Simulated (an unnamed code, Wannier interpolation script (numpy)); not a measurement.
**Is honeycomb sheet of SnPb topological?**

Aim: the topological invariants of the filled bands of honeycomb sheet of SnPb with spin–orbit coupling.

Method: PBE, plane waves, spinors with spin–orbit coupling, in the unnamed code.

Report form: the programs' logs are mostly left out.

**1. Starting point**

The cell holds 2 atoms: 1 Sn and 1 Pb. Cell: a = 4.826 Å, b = 4.826 Å, c = 13.600 Å, α = 90.0°, β = 90.0°, γ = 120.0°. own sheet built from covalent radii, 13 A of vacuum; start for a relaxation. Vacuum lies along c.

 

**2. Coarse relaxation**

The built sheet is only a guess, so atoms and in-plane cell are relaxed first, cheaply: no spin–orbit coupling and a coarse mesh. The height of the cell is held.

Contents of input.yaml:

```yaml
crystal:
  lattice:
    - [4.825712, 0.0, 0.0]
    - [-2.412856, 4.17919, 0.0]
    - [0.0, 0.0, 13.6]
  atoms:
    - { symbol: Sn, position: [0.33333333, 0.66666667, 0.52205882] }
    - { symbol: Pb, position: [0.66666667, 0.33333333, 0.47794118] }
kpoints:
  mp_grid: { grid: [4, 4, 1] }
scf:
  occupations: { method: fermi_dirac, width: 0.05 }
  max_iter: 100
hamiltonian:
  xc: pbe
relax:
  adjacent_minimum: "off"
  f_tol: 0.05
  max_steps: 40
  cell: { fix: [c, alpha, beta] }
```

The run is started by

```console
$ dft run input.yaml --threads 4 --pin off --max-ram 10240MiB --backend cpu --events-out ev --progress --plain --runs-dir out
```

It took 18 s on 4 threads of Intel Xeon at 2.50GHz (Skylake/Cascade Lake), shared host; peak memory 0.53 GiB; 23 s of CPU time.

Step by step:

| step | energy less that of the first step (eV) | largest force component (eV/Å) | pressure (GPa) | volume (Å³) |
| --- | --- | --- | --- | --- |
| 1 | 0.0000 | 0.5743 | 0.51 | 274.28 |
| 2 | -0.0657 | 0.3830 | -0.18 | 276.53 |
| 3 | -0.0899 | 0.0806 | 0.04 | 278.04 |
| 4 | -0.0911 | 0.0023 | 0.00 | 277.79 |
| 5* | -0.0912 | 0.0023 | 0.00 | 277.79 |

Relaxation steps marked * repeat the geometry before them on a plane-wave basis chosen anew for their cell, so energy and pressure can jump there.

Forces are held to the 6 operations that the run works with; a distortion that breaks them can't arise in this run.

```csv
cell as run,before,after,change
a (Å),4.826,4.857,+0.6 %
b (Å),4.826,4.857,+0.6 %
```

The atoms that moved most (Å, along periodic axes as changes of fractional coordinates times the final cell, across vacuum about the mean position):

```
atom     dx     dy      dz  length
 Sn1  0.000  0.000   0.126   0.126
 Pb2  0.000  0.000  -0.126   0.126
```

The relaxed structure:

```
Sn Pb
1.0
     4.85654    0.00000    0.00000
    -2.42827    4.20589    0.00000
     0.00000    0.00000   13.60000
Sn Pb
1 1
Direct
  0.33333 0.66667 0.53136
  0.66667 0.33333 0.46864
```

**3. Relaxation**

A finer mesh and a tighter force limit carry the relaxation on; a new start also renews the basis for the changed cell.

Contents of input.yaml:

```yaml
crystal:
  lattice:
    - [4.8565432671, 0.0, 0.0]
    - [-2.4282716335, 4.2058898439, 0.0]
    - [0.0, 0.0, 13.6]
  atoms:
    - { symbol: Sn, position: [0.3333333333, 0.6666666667, 0.5313552167] }
    - { symbol: Pb, position: [0.6666666667, 0.3333333333, 0.4686447833] }
kpoints:
  mp_grid: { grid: [6, 6, 1] }
scf:
  occupations: { method: fermi_dirac, width: 0.05 }
  max_iter: 100
hamiltonian:
  xc: pbe
relax:
  adjacent_minimum: "off"
  f_tol: 0.01
  max_steps: 60
  cell: { fix: [c, alpha, beta] }
```

Wall time 24 s (4 threads); peak memory 0.54 GiB; 28 s of CPU time.

Relaxation path:

```csv
step,energy less that of the first step (eV),largest force component (eV/Å),pressure (GPa),volume (Å³)
1,0.0000,0.0544,-0.06,277.79
2,-0.0001,0.0519,0.01,277.59
3,-0.0007,0.0008,-0.01,277.23
4*,-0.0007,0.0008,-0.01,277.23
```

Relaxation steps marked * repeat the geometry before them on a plane-wave basis chosen anew for their cell, so energy and pressure can jump there.

Forces are held to the 6 operations that the run works with; a distortion that breaks them can't arise in this run.

| cell as run | before | after | change |
| --- | --- | --- | --- |
| a (Å) | 4.857 | 4.852 | -0.1 % |
| b (Å) | 4.857 | 4.852 | -0.1 % |

The relaxed structure:

```xyz
2
Lattice="4.8516 0.0000 0.0000 -2.4258 4.2016 0.0000 0.0000 0.0000 13.6000" Properties=species:S:1:pos:R:3
Sn    0.0000    2.8011    7.2170
Pb    2.4258    1.4005    6.3830
```

**4. SCF on spinors, the unnamed code**

Spin–orbit coupling can change the order of the bands, so the run uses two-component states.

Contents of input.yaml:

```yaml
crystal:
  lattice:
    - [4.8516284563, 0.0, 0.0]
    - [-2.4258142281, 4.2016334929, 0.0]
    - [0.0, 0.0, 13.6]
  atoms:
    - { symbol: Sn, position: [0.3333333333, 0.6666666667, 0.5306635397] }
    - { symbol: Pb, position: [0.6666666667, 0.3333333333, 0.4693364603] }
kpoints:
  mp_grid: { grid: [5, 5, 1] }
  band_path:
    path:
      - [0.0, 0.0, 0.0]
      - [0.5, 0.0, 0.0]
      - [0.3333333333, 0.3333333333, 0.0]
      - [0.0, 0.0, 0.0]
    npoints: 15
scf:
  occupations: { method: fermi_dirac, width: 0.05 }
  n_extra_bands: 10
  max_iter: 120
hamiltonian:
  xc: pbe
magnetization:
  noncollinear: true
  spin_orbit: true
output:
  write_bands: true
  eigenvalues: true
checkpoint:
  write: ck
```

It took 49 s on 4 threads; peak memory 1.1 GiB.

Read from the output:

```
Fermi energy                      : -1.112 eV
gap, the smaller of mesh and path : 0.021 eV
```

The run, held to time reversal, converged; its Fermi energy lies at -1.11 eV on this program's zero.

**5. Topological invariants**

The run restarts from the converged density, follows the filled states over planes of the zone, and reads parities where the symmetry of the state allows it.

input.yaml, the sections that differ from step 4:

```yaml
kpoints:
  mp_grid: { grid: [5, 5, 1] }
checkpoint:
  read: ck
output:
  topological_invariants: true
# crystal, scf, hamiltonian, magnetization: as in step 4
```

It took 54 s on 4 threads; peak memory 1.6 GiB.

Planes of the zone:

```csv
normal,place,result
b3,centre,ν = 0
```

The Z₂ index is 0: no edge states are protected by time reversal.

**6. Summary of results**

```yaml
direct_gap_between_filled_and_empty_bands: open
z_index_of_the_sheet: 0
```

**Reading.** The Z₂ index is 0: no edge states are protected by time reversal.

[Logs and program files are shortened in this print: banners, set-up blocks, solver, clock and traceback lines can be left out without a mark of their own.]

[Logs are printed without paths, hosts, clocks, repeated set-up lines and the standing remarks that a program may print on its own settings, such as how far it seeks lower states.]

[Hosts, paths, dates, database ids (printed as entryN), source tags and the programs' standing remarks are cut or masked in the printed files.]

[Where a cell is said to come from a database of computed structures, the database is the Materials Project.]

[Lattice constants of own cells that a recipe calls measured were typed without a cited source.]
